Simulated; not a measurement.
## Liquid BaF2 (96 atoms) by DFT dynamics

Wanted: pair distributions and atomic motion in BaF2 (96 atoms) at high temperature.

Method: Kohn-Sham DFT, PBE, PAW (set soft_2), plane waves.

Report form: the programs' logs are mostly left out.

## 1. The structure

The cell holds 96 atoms: 32 Ba and 64 F. Its edges and angles: a = 13.172 Å, b = 13.172 Å, c = 13.172 Å, α = 90.0°, β = 90.0°, γ = 90.0°. 96 atoms (32 Ba, 64 F) packed at random in a cube at 4.08 g/cm³ and pushed apart as soft spheres, cations and anions kept from their own kind; a start for melting by ab initio MD, not an equilibrated structure. The density is the measured one of the melt at 1700 K (4.0767 g/cm³).

Before any run, some limits are plain. The Brillouin zone is sampled at Γ only, in a cell whose shortest periodic width is 13 Å. The levels lack spin–orbit coupling, which is large for the heavy elements here.

## 2. Single point at the start

A single point comes first, to see the forces before anything moves.

File input.yaml:

```yaml
crystal:
  lattice:
    - [13.1718, 0.0, 0.0]
    - [0.0, 13.1718, 0.0]
    - [0.0, 0.0, 13.1718]
  atoms:
    - { symbol: Ba, position: [0.65362, 0.75078, 0.95464] }
    - { symbol: Ba, position: [0.43393, 0.13852, 0.15989] }
    - { symbol: Ba, position: [0.17645, 0.99912, 0.89165] }
    - { symbol: Ba, position: [0.73204, 0.81835, 0.47917] }
    - { symbol: Ba, position: [0.83704, 0.17879, 0.74365] }
    - { symbol: Ba, position: [0.03112, 0.93978, 0.68557] }
    - { symbol: Ba, position: [0.27139, 0.81646, 0.02375] }
    - { symbol: Ba, position: [0.6879, 0.13046, 0.40668] }
    - { symbol: Ba, position: [0.04845, 0.20556, 0.16199] }
    - { symbol: Ba, position: [0.59343, 0.97264, 0.03821] }
    - { symbol: Ba, position: [0.26756, 0.52223, 0.30318] }
    - { symbol: Ba, position: [0.50606, 0.28248, 0.79906] }
    - { symbol: Ba, position: [0.65843, 0.50423, 0.72176] }
    - { symbol: Ba, position: [0.01502, 0.34709, 0.66933] }
    - { symbol: Ba, position: [0.23455, 0.56488, 0.63115] }
    - { symbol: Ba, position: [0.80809, 0.96498, 0.90868] }
    - { symbol: Ba, position: [0.48135, 0.4102, 0.40127] }
    - { symbol: Ba, position: [0.95711, 0.61843, 0.05219] }
    - { symbol: Ba, position: [0.08092, 0.54929, 0.82085] }
    - { symbol: Ba, position: [0.51817, 0.90134, 0.69458] }
    - { symbol: Ba, position: [0.91643, 0.29409, 0.95509] }
    - { symbol: Ba, position: [0.87155, 0.69915, 0.64449] }
    - { symbol: Ba, position: [0.91463, 0.5459, 0.45878] }
    - { symbol: Ba, position: [0.21069, 0.15886, 0.33913] }
    - { symbol: Ba, position: [0.19878, 0.58328, 0.03849] }
    - { symbol: Ba, position: [0.00895, 0.85126, 0.10634] }
    - { symbol: Ba, position: [0.99807, 0.99526, 0.33622] }
    - { symbol: Ba, position: [0.06239, 0.44799, 0.19261] }
    - { symbol: Ba, position: [0.3591, 0.87459, 0.38448] }
    - { symbol: Ba, position: [0.49202, 0.6763, 0.7868] }
    - { symbol: Ba, position: [0.64024, 0.38001, 0.02301] }
    - { symbol: Ba, position: [0.74899, 0.21031, 0.17288] }
    - { symbol: F, position: [0.90977, 0.40149, 0.3171] }
    - { symbol: F, position: [0.47406, 0.08536, 0.76631] }
    - { symbol: F, position: [0.21338, 0.82885, 0.51724] }
    - { symbol: F, position: [0.43514, 0.19648, 0.44284] }
    - { symbol: F, position: [0.07129, 0.17073, 0.9128] }
    - { symbol: F, position: [0.69226, 0.69955, 0.76271] }
    - { symbol: F, position: [0.03607, 0.67952, 0.23174] }
    - { symbol: F, position: [0.64495, 0.10039, 0.60214] }
    - { symbol: F, position: [0.99001, 0.85177, 0.90486] }
    - { symbol: F, position: [0.89348, 0.12324, 0.0611] }
    - { symbol: F, position: [0.16789, 0.36299, 0.80294] }
    - { symbol: F, position: [0.82186, 0.66053, 0.30871] }
    - { symbol: F, position: [0.46141, 0.33846, 0.14493] }
    - { symbol: F, position: [0.41534, 0.50891, 0.70281] }
    - { symbol: F, position: [0.54251, 0.57305, 0.56183] }
    - { symbol: F, position: [0.37284, 0.71219, 0.61973] }
    - { symbol: F, position: [0.58058, 0.17401, 0.02273] }
    - { symbol: F, position: [0.38728, 0.85557, 0.18498] }
    - { symbol: F, position: [0.47575, 0.02882, 0.32473] }
    - { symbol: F, position: [0.25462, 0.04128, 0.53252] }
    - { symbol: F, position: [0.36606, 0.51109, 0.12674] }
    - { symbol: F, position: [0.63793, 0.55251, 0.91722] }
    - { symbol: F, position: [0.66142, 0.3131, 0.32361] }
    - { symbol: F, position: [0.13012, 0.52804, 0.45945] }
    - { symbol: F, position: [0.25371, 0.72251, 0.27764] }
    - { symbol: F, position: [0.81824, 0.92898, 0.12444] }
    - { symbol: F, position: [0.33505, 0.06057, 0.00145] }
    - { symbol: F, position: [0.70399, 0.53999, 0.42038] }
    - { symbol: F, position: [0.49694, 0.64063, 0.08909] }
    - { symbol: F, position: [0.55845, 0.7405, 0.41017] }
    - { symbol: F, position: [0.23118, 0.31748, 0.09365] }
    - { symbol: F, position: [0.21884, 0.36346, 0.54785] }
    - { symbol: F, position: [0.00365, 0.18095, 0.41651] }
    - { symbol: F, position: [0.32019, 0.327, 0.3115] }
    - { symbol: F, position: [0.80815, 0.31528, 0.49701] }
    - { symbol: F, position: [0.63888, 0.81101, 0.1704] }
    - { symbol: F, position: [0.11912, 0.33878, 0.35326] }
    - { symbol: F, position: [0.78104, 0.70337, 0.10454] }
    - { symbol: F, position: [0.04613, 0.44525, 0.99091] }
    - { symbol: F, position: [0.26387, 0.89049, 0.74084] }
    - { symbol: F, position: [0.7047, 0.33407, 0.83573] }
    - { symbol: F, position: [0.35388, 0.59276, 0.90884] }
    - { symbol: F, position: [0.07308, 0.68725, 0.62961] }
    - { symbol: F, position: [0.38146, 0.3938, 0.91324] }
    - { symbol: F, position: [0.86657, 0.96929, 0.48784] }
    - { symbol: F, position: [0.79902, 0.46528, 0.11575] }
    [... 12 atom lines left out ...]
    - { symbol: F, position: [0.84005, 0.48132, 0.63548] }
    - { symbol: F, position: [0.46414, 0.8215, 0.94618] }
    - { symbol: F, position: [0.58638, 0.96486, 0.46383] }
    - { symbol: F, position: [0.91637, 0.66092, 0.85852] }
    - { symbol: F, position: [0.57831, 0.47624, 0.21848] }
    - { symbol: F, position: [0.71058, 0.14202, 0.89731] }
kpoints:
  mp_grid: { grid: [1, 1, 1] }
hamiltonian:
  xc: pbe
scf:
  occupations: { method: fermi_dirac, width: 0.22 }
output:
  forces: true
```

Launch:

```bash
$ dft run input.yaml --threads 32 --pin off --max-ram 143360MiB --backend cuda --events-out ev --progress --plain --runs-dir out
```

Elapsed: 2 s, on 1 × NVIDIA GB200 with 32 threads of Arm Neoverse V2, shared host; peak memory 1.5 GiB; 4.7 s of CPU time.

That memory is the host's; the program planned up to 5.4 GiB on the GPU. Forces of this run were stored rounded, and per-atom blocks of the log weren't kept.

Numbers from this run:

| Item | Value |
| --- | --- |
| free energy | -242198.8102 eV |
| free energy per atom | -2522.9043 eV/atom |
| SCF cycles | 12 |
| r.m.s. force component | 1.44 eV/Å |
| longest force | 5.684 eV/Å |
| Fermi energy | 4.653 eV |

The r.m.s. force component of 1.4 eV/Å sets the starting point.

Length of the force by element:

| element | coordination | atoms | mean length of the force (eV/Å) | spread | least | most |
| --- | --- | --- | --- | --- | --- | --- |
| Ba | all | 32 | 3.28 | 1.40 | 0.448 | 5.68 |
| F | all | 64 | 1.57 | 0.717 | 0.445 | 3.05 |

## 3. Melting at 2550 K

The random start is held at a high temperature, to make it forget its packing.

input.yaml: that of step 2 with these lines changed.

```diff
@@ -15 +15,8 @@
   forces: true
+md:
+  timestep: 2
+  n_steps: 480
+  ensemble: nvt_langevin
+  temperature: 2550
+  initial_velocities: maxwell_boltzmann
+  seed: 4593
```

Elapsed: 3.4 min, on 1 × NVIDIA GB200 with 32 threads; peak memory 1.5 GiB; 14 min of CPU time.

That memory is the host's.

The program notes that it switched symmetry off.

The trajectory, sampled:

| time (fs) | T (K) | potential (meV/atom) |
| --- | --- | --- |
| 0.0 | 2523 | 0.0 |
| 70.0 | 4763 | -459.1 |
| 130.0 | 3672 | -566.7 |
| 190.0 | 3121 | -622.0 |
| 260.0 | 2712 | -670.8 |
| 320.0 | 2675 | -670.7 |
| 380.0 | 2755 | -665.2 |
| 450.0 | 2435 | -697.6 |
| 520.0 | 2549 | -741.2 |
| 580.0 | 2267 | -706.3 |
| 640.0 | 2637 | -731.3 |
| 700.0 | 2628 | -739.2 |
| 770.0 | 2663 | -742.4 |
| 830.0 | 2314 | -735.6 |
| 890.0 | 2475 | -738.7 |
| 960.0 | 2580 | -731.5 |

Mean square displacement from the first frame to the last: Ba 3.5 Å², F 12 Å².

Table of mean square displacement by time lag:

| time lag (fs) | Ba (Å²) | F (Å²) |
| --- | --- | --- |
| 2 | 2.2e-4 | 0.00144 |
| 20 | 0.0207 | 0.129 |
| 40 | 0.0752 | 0.418 |
| 60 | 0.152 | 0.735 |
| 80 | 0.241 | 1.02 |
| 100 | 0.337 | 1.28 |
| 120 | 0.435 | 1.53 |
| 140 | 0.533 | 1.76 |
| 160 | 0.628 | 1.99 |
| 180 | 0.722 | 2.22 |
| 200 | 0.814 | 2.44 |
| 220 | 0.904 | 2.66 |
| 240 | 0.993 | 2.87 |
| 260 | 1.08 | 3.08 |
| 280 | 1.17 | 3.28 |
| 300 | 1.26 | 3.48 |
| 320 | 1.35 | 3.68 |
| 340 | 1.44 | 3.89 |
| 360 | 1.52 | 4.11 |
| 380 | 1.60 | 4.32 |
| 400 | 1.68 | 4.53 |
| 420 | 1.76 | 4.76 |
| 440 | 1.85 | 4.98 |
| 460 | 1.93 | 5.21 |
| 480 | 2.01 | 5.45 |

Over the second half of 960 fs the temperature averages 2515 K with swings of 170 K r.m.s. From first frame to last F has the largest mean square displacement, 12 Å² at the end; the farthest move is 6.75 Å. By the end of the lags followed (0.48 ps), the least mobile element has a mean square displacement of 2.0 Å², too little over such short lags to show that the memory of the start is lost. The run spans 0.96 ps, too short for its means to be equilibrium values.

## 4. Brought to 1700 K

A Langevin thermostat brings the cell to the temperature of interest.

File input.yaml:

```yaml
crystal:
  lattice:
    - [13.1718, 0.0, 0.0]
    - [0.0, 13.1718, 0.0]
    - [0.0, 0.0, 13.1718]
  atoms:
    - { symbol: Ba, position: [0.55038, 0.67693, 0.0262] }
    - { symbol: Ba, position: [0.39431, 0.20086, 0.1613] }
    - { symbol: Ba, position: [0.12481, 0.96204, 0.73358] }
    - { symbol: Ba, position: [0.73681, 0.80045, 0.28757] }
    [... 86 atom lines left out ...]
    - { symbol: F, position: [0.85374, 0.41783, 0.53997] }
    - { symbol: F, position: [0.66884, 0.92573, 0.85963] }
    - { symbol: F, position: [0.53431, 0.04484, 0.55568] }
    - { symbol: F, position: [0.96722, 0.4238, 0.02517] }
    - { symbol: F, position: [0.75179, 0.67776, 0.15097] }
    - { symbol: F, position: [0.75122, 0.10691, 0.77328] }
kpoints:
  mp_grid: { grid: [1, 1, 1] }
hamiltonian:
  xc: pbe
scf:
  occupations: { method: fermi_dirac, width: 0.146 }
output:
  forces: true
md:
  timestep: 2
  n_steps: 520
  ensemble: nvt_langevin
  temperature: 1700
  initial_velocities: maxwell_boltzmann
  seed: 7199
```

Elapsed: 3.4 min, on 1 × NVIDIA GB200 with 32 threads; peak memory 1.3 GiB; 15 min of CPU time.

That memory is the host's.

The trajectory, sampled:

| time (fs) | T (K) | potential (meV/atom) |
| --- | --- | --- |
| 0.0 | 1682 | 0.0 |
| 72.0 | 1897 | -70.5 |
| 144.0 | 1477 | -82.4 |
| 204.0 | 1565 | -73.2 |
| 288.0 | 1737 | -98.2 |
| 348.0 | 1773 | -102.2 |
| 420.0 | 1857 | -93.0 |
| 492.0 | 1601 | -107.6 |
| 564.0 | 1496 | -97.2 |
| 624.0 | 1445 | -83.8 |
| 696.0 | 1655 | -86.3 |
| 756.0 | 1844 | -71.5 |
| 840.0 | 1623 | -80.1 |
| 900.0 | 1628 | -90.1 |
| 972.0 | 1696 | -97.5 |
| 1040.0 | 1809 | -104.4 |

Mean square displacement from the first frame to the last: Ba 1.6 Å², F 5.8 Å².

The mean square displacement by time lag:

| time lag (fs) | Ba (Å²) | F (Å²) |
| --- | --- | --- |
| 2 | 1.3e-4 | 8.8e-4 |
| 22 | 0.0140 | 0.0939 |
| 44 | 0.0500 | 0.293 |
| 66 | 0.0988 | 0.486 |
| 108 | 0.203 | 0.736 |
| 130 | 0.258 | 0.840 |
| 152 | 0.311 | 0.943 |
| 174 | 0.363 | 1.05 |
| 196 | 0.413 | 1.15 |
| 216 | 0.456 | 1.25 |
| 238 | 0.502 | 1.36 |
| 282 | 0.587 | 1.57 |
| 304 | 0.630 | 1.67 |
| 324 | 0.669 | 1.77 |
| 346 | 0.713 | 1.87 |
| 368 | 0.759 | 1.98 |
| 390 | 0.807 | 2.08 |
| 412 | 0.858 | 2.18 |
| 454 | 0.957 | 2.37 |
| 476 | 1.01 | 2.48 |
| 498 | 1.06 | 2.59 |
| 520 | 1.10 | 2.69 |

From 417 steps of 2.0 fs, resolution about 40 cm-1. Table of vibrational density of states by wavenumber; read off at these points; values in 1e-3 per cm⁻¹:

| wavenumber (cm⁻¹) | Ba | F |
| --- | --- | --- |
| 0 | 1.54 | 1.08 |
| 40 | 1.68 | 1.05 |
| 80 | 1.38 | 1.1 |
| 120 | 1.33 | 1.54 |
| 160 | 0.803 | 1.8 |
| 200 | 0.53 | 2.08 |
| 240 | 0.339 | 2.13 |
| 280 | 0.241 | 1.7 |
| 320 | 0.211 | 1.29 |
| 360 | 0.144 | 0.857 |
| 400 | 0.0932 | 0.524 |
| 440 | 0.073 | 0.376 |
| 480 | 0.0672 | 0.255 |
| 520 | 0.0632 | 0.178 |
| 560 | 0.0453 | 0.135 |
| 600 | 0.0426 | 0.116 |
| 640 | 0.0353 | 0.0918 |
| 680 | 0.0252 | 0.0823 |
| 720 | 0.0224 | 0.0708 |
| 780 | 0.016 | 0.0462 |
| 820 | 0.0161 | 0.0363 |
| 860 | 0.0138 | 0.0351 |
| 900 | 0.0126 | 0.0309 |
| 940 | 0.0142 | 0.0292 |
| 980 | 0.0131 | 0.026 |
| 1020 | 0.0124 | 0.0205 |
| 1060 | 0.00976 | 0.0199 |
| 1100 | 0.0103 | 0.0208 |
| 1140 | 0.0101 | 0.0193 |
| 1180 | 0.00939 | 0.0184 |
| 1220 | 0.00867 | 0.0171 |
| 1260 | 0.00751 | 0.015 |
| 1300 | 0.00723 | 0.0135 |
| 1340 | 0.00684 | 0.0126 |
| 1380 | 0.00629 | 0.012 |
| 1420 | 0.00638 | 0.0124 |
| 1460 | 0.00643 | 0.0118 |
| 1500 | 0.00616 | 0.0124 |

Over the second half of 1040 fs the temperature averages 1688 K with swings of 118 K r.m.s. From first frame to last F has the largest mean square displacement, 5.8 Å² at the end; the farthest move is 4.93 Å. The vibrational density of states (Ba) has its highest peak at 40 cm⁻¹. The Langevin noise broadens this spectrum and gives it a smooth tail at high frequency. The run spans 1.04 ps, too short for its means to be equilibrium values.

## 5. Liquid at 1700 K

The hot cell is sampled with a Nosé–Hoover thermostat, which disturbs diffusion little, and with stress on.

File input.yaml:

```yaml
crystal:
  lattice:
    - [13.1718, 0.0, 0.0]
    - [0.0, 13.1718, 0.0]
    - [0.0, 0.0, 13.1718]
  atoms:
    - { symbol: Ba, position: [0.58098, 0.6423, 0.06527] }
    - { symbol: Ba, position: [0.41299, 0.23463, 0.21333] }
    - { symbol: Ba, position: [0.18874, 0.95013, 0.68016] }
    - { symbol: Ba, position: [0.71328, 0.80493, 0.36745] }
    [... 86 atom lines left out ...]
    - { symbol: F, position: [0.03614, 0.57696, 0.65559] }
    - { symbol: F, position: [0.79954, 0.92426, 0.92081] }
    - { symbol: F, position: [0.76082, 0.19428, 0.49102] }
    - { symbol: F, position: [0.02023, 0.40194, 0.09011] }
    - { symbol: F, position: [0.53511, 0.70706, 0.20669] }
    - { symbol: F, position: [0.63288, 0.13278, 0.87453] }
kpoints:
  mp_grid: { grid: [1, 1, 1] }
hamiltonian:
  xc: pbe
scf:
  occupations: { method: fermi_dirac, width: 0.146 }
output:
  forces: true
  stress: true
md:
  timestep: 2
  n_steps: 2180
  ensemble: nvt_nose_hoover
  temperature: 1700
  initial_velocities: maxwell_boltzmann
  seed: 5515
```

Wall time 14 min (1 × NVIDIA GB200 with 32 threads); peak memory 1.3 GiB.

That memory is the host's.

The program notes that the SCF threshold is loose for the stress.

The trajectory, sampled:

| time (fs) | T (K) | potential (meV/atom) | conserved (meV/atom) |
| --- | --- | --- | --- |
| 0.0 | 1700 | 0.0 | 0.00 |
| 308.0 | 1759 | 42.9 | 0.04 |
| 572.0 | 1532 | 1.2 | -0.02 |
| 880.0 | 1602 | -41.9 | -0.01 |
| 1144.0 | 1772 | -19.5 | -0.03 |
| 1452.0 | 1647 | -31.5 | -0.04 |
| 1716.0 | 1794 | -27.3 | 0.02 |
| 2024.0 | 1802 | -15.8 | 0.00 |
| 2332.0 | 1733 | -18.4 | 0.03 |
| 2652.0 | 1598 | -20.3 | -0.03 |
| 2948.0 | 1583 | -35.4 | -0.01 |
| 3222.0 | 1767 | -31.6 | -0.01 |
| 3520.0 | 1559 | -15.3 | 0.00 |
| 3790.0 | 1817 | -22.1 | 0.05 |
| 4092.0 | 1694 | -38.2 | -0.04 |
| 4360.0 | 1613 | 1.2 | 0.05 |

Mean square displacement from the first frame to the last: Ba 8.6 Å², F 34 Å².

Mean square displacement against time lag:

| time lag (fs) | Ba (Å²) | F (Å²) |
| --- | --- | --- |
| 2 | 1.3e-4 | 8.8e-4 |
| 92 | 0.218 | 0.879 |
| 182 | 0.590 | 1.58 |
| 274 | 0.932 | 2.28 |
| 364 | 1.21 | 2.93 |
| 454 | 1.46 | 3.57 |
| 546 | 1.67 | 4.22 |
| 636 | 1.85 | 4.88 |
| 728 | 2.00 | 5.53 |
| 818 | 2.13 | 6.17 |
| 908 | 2.27 | 6.80 |
| 1000 | 2.44 | 7.45 |
| 1090 | 2.60 | 8.11 |
| 1180 | 2.77 | 8.78 |
| 1272 | 2.94 | 9.46 |
| 1362 | 3.11 | 10.1 |
| 1454 | 3.29 | 10.8 |
| 1544 | 3.46 | 11.5 |
| 1634 | 3.63 | 12.2 |
| 1726 | 3.80 | 13.0 |
| 1816 | 3.93 | 13.8 |
| 1906 | 4.05 | 14.6 |
| 1998 | 4.21 | 15.3 |
| 2088 | 4.40 | 16.0 |
| 2180 | 4.63 | 16.8 |

The vibrational density of states has structure finer than the step of the table below, so its rows give means over 50 cm⁻¹, whole bins alone (the curve runs from 0 to 1496 cm⁻¹). Peaks (cm⁻¹: height): Ba 33.5: 3.8; F 71.7: 2.22, 167.3: 2.74.

From 1745 steps of 2.0 fs, resolution about 10 cm-1. The vibrational density of states by wavenumber; means over each step; values in 1e-3 per cm⁻¹:

| wavenumber (cm⁻¹) | Ba | F |
| --- | --- | --- |
| 50 | 3.01 | 1.63 |
| 100 | 1.52 | 2.15 |
| 150 | 0.638 | 2.49 |
| 200 | 0.278 | 2.42 |
| 250 | 0.137 | 1.71 |
| 300 | 0.0747 | 1.12 |
| 350 | 0.0512 | 0.683 |
| 400 | 0.0225 | 0.331 |
| 450 | 0.0121 | 0.146 |
| 500 | 0.00796 | 0.0833 |
| 550 | 0.00448 | 0.0414 |
| 600 | 0.00305 | 0.0254 |
| 650 | 0.00172 | 0.0138 |
| 700 | 0.00119 | 0.00810 |
| 750 | 7.5e-4 | 0.00485 |
| 800 | 3.8e-4 | 0.00296 |
| 850 | 2.6e-4 | 0.00161 |
| 900 | 1.6e-4 | 0.00112 |
| 950 | 1.1e-4 | 7.3e-4 |
| 1000 | 6.6e-5 | 4.5e-4 |
| 1050 | 4.0e-5 | 2.7e-4 |

Over the second half of 4360 fs the temperature averages 1714 K with swings of 157 K r.m.s. The conserved energy stays within 0.19 meV/atom, peak to peak. From first frame to last F has the largest mean square displacement, 34 Å² at the end; the farthest move is 12.15 Å. By the end of the lags followed (2.18 ps), the least mobile element has a mean square displacement of 4.6 Å², still rising in step with time, as in a fluid. The slope of the later half of the mean square displacement gives diffusion coefficients of about 3.0e-5 cm²/s (Ba) and 1.3e-4 cm²/s (F); over so short a run these are rough. The vibrational density of states (Ba) has its highest peak at 33.5 cm⁻¹. The run spans 4.36 ps, short against slow rearrangements.

## 6. Local order late in the run

The g(r) is a mean over the second half; what follows it is taken at the last frame.

Density 4.08 g/cm³, 23.80 Å³ an atom.

Mean of 14 frames. g(r), total and by pair (bins of 0.1 Å):

| r (Å) | total | F-F | F-Ba | Ba-Ba |
| --- | --- | --- | --- | --- |
| 2.05 | 0.02 | 0.00 | 0.04 | 0.00 |
| 2.15 | 0.14 | 0.03 | 0.28 | 0.00 |
| 2.25 | 0.52 | 0.06 | 1.11 | 0.00 |
| 2.35 | 1.05 | 0.18 | 2.18 | 0.00 |
| 2.45 | 1.72 | 0.22 | 3.65 | 0.00 |
| 2.55 | 1.78 | 0.53 | 3.48 | 0.00 |
| 2.65 | 1.86 | 0.73 | 3.46 | 0.00 |
| 2.75 | 1.59 | 0.88 | 2.70 | 0.00 |
| 2.85 | 1.43 | 1.06 | 2.16 | 0.00 |
| 2.95 | 1.29 | 1.23 | 1.69 | 0.00 |
| 3.05 | 1.29 | 1.58 | 1.33 | 0.00 |
| 3.15 | 1.20 | 1.46 | 1.24 | 0.00 |
| 3.25 | 1.01 | 1.32 | 0.93 | 0.07 |
| 3.35 | 0.94 | 1.50 | 0.60 | 0.07 |
| 3.45 | 0.91 | 1.40 | 0.64 | 0.02 |
| 3.55 | 0.88 | 1.37 | 0.55 | 0.22 |
| 3.65 | 0.85 | 1.26 | 0.52 | 0.53 |
| 3.75 | 0.77 | 1.06 | 0.53 | 0.58 |
| 3.85 | 0.83 | 1.15 | 0.52 | 0.82 |
| 3.95 | 0.84 | 1.03 | 0.56 | 1.27 |
| 4.05 | 0.91 | 1.05 | 0.47 | 2.07 |
| 4.15 | 0.93 | 1.04 | 0.52 | 2.12 |
| 4.25 | 0.93 | 0.96 | 0.56 | 2.30 |
| 4.35 | 0.98 | 0.98 | 0.64 | 2.35 |
| 4.45 | 0.97 | 0.98 | 0.64 | 2.27 |
| 4.55 | 1.00 | 1.02 | 0.67 | 2.28 |
| 4.65 | 1.04 | 1.02 | 0.74 | 2.34 |
| 4.75 | 1.05 | 1.05 | 0.77 | 2.14 |
| 4.85 | 1.08 | 1.03 | 1.01 | 1.54 |
| 4.95 | 1.07 | 1.06 | 0.91 | 1.70 |
| 5.05 | 1.05 | 1.00 | 0.99 | 1.50 |
| 5.15 | 1.06 | 1.04 | 1.06 | 1.17 |
| 5.25 | 1.04 | 0.97 | 1.11 | 1.02 |
| 5.35 | 1.01 | 0.88 | 1.18 | 0.90 |
| 5.45 | 1.00 | 0.93 | 1.14 | 0.78 |
| 5.55 | 1.02 | 0.92 | 1.22 | 0.58 |
| 5.65 | 0.98 | 0.90 | 1.18 | 0.49 |
| 5.75 | 0.95 | 0.82 | 1.19 | 0.46 |
| 5.85 | 1.00 | 0.93 | 1.17 | 0.59 |
| 5.95 | 0.96 | 0.91 | 1.11 | 0.49 |
| 6.05 | 0.98 | 0.94 | 1.15 | 0.47 |
| 6.15 | 1.01 | 0.95 | 1.21 | 0.43 |
| 6.25 | 1.01 | 1.01 | 1.16 | 0.45 |
| 6.35 | 0.97 | 0.97 | 1.11 | 0.43 |

Bonds by pair of elements; cutoffs follow the first minimum of g(r), held within bounds set by covalent radii, and pairs that aren't listed don't count as bonded:

| pair A-B | cutoff (Å) | bonds | mean length (Å) | spread (Å) | shortest (Å) | B about A | A about B |
| --- | --- | --- | --- | --- | --- | --- | --- |
| F-Ba | 3.62 | 219 | 2.79 | 0.351 | 2.08 | 3.42 | 6.84 |

How many atoms have how many bonded neighbours:

| element | mean | 2 | 3 | 4 | 5 | 6 | 7 | 8 | 9 |
| --- | --- | --- | --- | --- | --- | --- | --- | --- | --- |
| Ba | 6.84 | 0 | 0 | 0 | 3 | 8 | 13 | 7 | 1 |
| F | 3.42 | 4 | 32 | 25 | 3 | 0 | 0 | 0 | 0 |

Bond angles, per cent of each kind in bins of 5°:

| angle (°) | Ba-F-Ba |
| --- | --- |
| 65–70 | 0.4 |
| 70–75 | 2.1 |
| 75–80 | 1.4 |
| 80–85 | 2.9 |
| 85–90 | 7.5 |
| 90–95 | 9.3 |
| 95–100 | 8.9 |
| 100–105 | 10.7 |
| 105–110 | 10.4 |
| 110–115 | 7.9 |
| 115–120 | 9.3 |
| 120–125 | 8.2 |
| 125–130 | 5.0 |
| 130–135 | 3.6 |
| 135–140 | 2.9 |
| 140–145 | 1.4 |
| 145–150 | 2.5 |
| 150–155 | 2.5 |
| 155–160 | 1.4 |
| 160–165 | 1.1 |
| 165–170 | 0.4 |
| 170–175 | 0.4 |

Bond angles (no mean is given where the spread exceeds 20°):

| angle | count | mean (°) | spread (°) |
| --- | --- | --- | --- |
| Ba-F-Ba | 280 | - | - |

Bond length by coordination (bonds to H left out):

| element | coordination | atoms | mean bond length (Å) |
| --- | --- | --- | --- |
| Ba | 5 | 3 | 2.62 |
| Ba | 6 | 8 | 2.71 |
| Ba | 7 | 13 | 2.82 |
| Ba | 8 | 7 | 2.85 |
| Ba | 9 | 1 | 2.90 |
| F | 2 | 4 | 2.50 |
| F | 3 | 32 | 2.72 |
| F | 4 | 25 | 2.85 |
| F | 5 | 3 | 3.04 |

For some of the pairs, g(r) has its first main peak near 2.5 Å (F-Ba). Counting bonds as in the table, 41 % of Ba atoms have 7 and 50 % of F atoms have 3 bonded neighbours. Bonds at F atoms with 2 neighbours average 2.50 Å, against 3.04 Å at those with 5.

(Part 1 of 2 ends here.)

[Logs are printed without paths, hosts, clocks, repeated set-up lines and the standing remarks that a program may print on its own settings, such as how far it seeks lower states.]

[Hosts, paths, dates, database ids (printed as entryN), source tags and the programs' standing remarks are cut or masked in the printed files.]
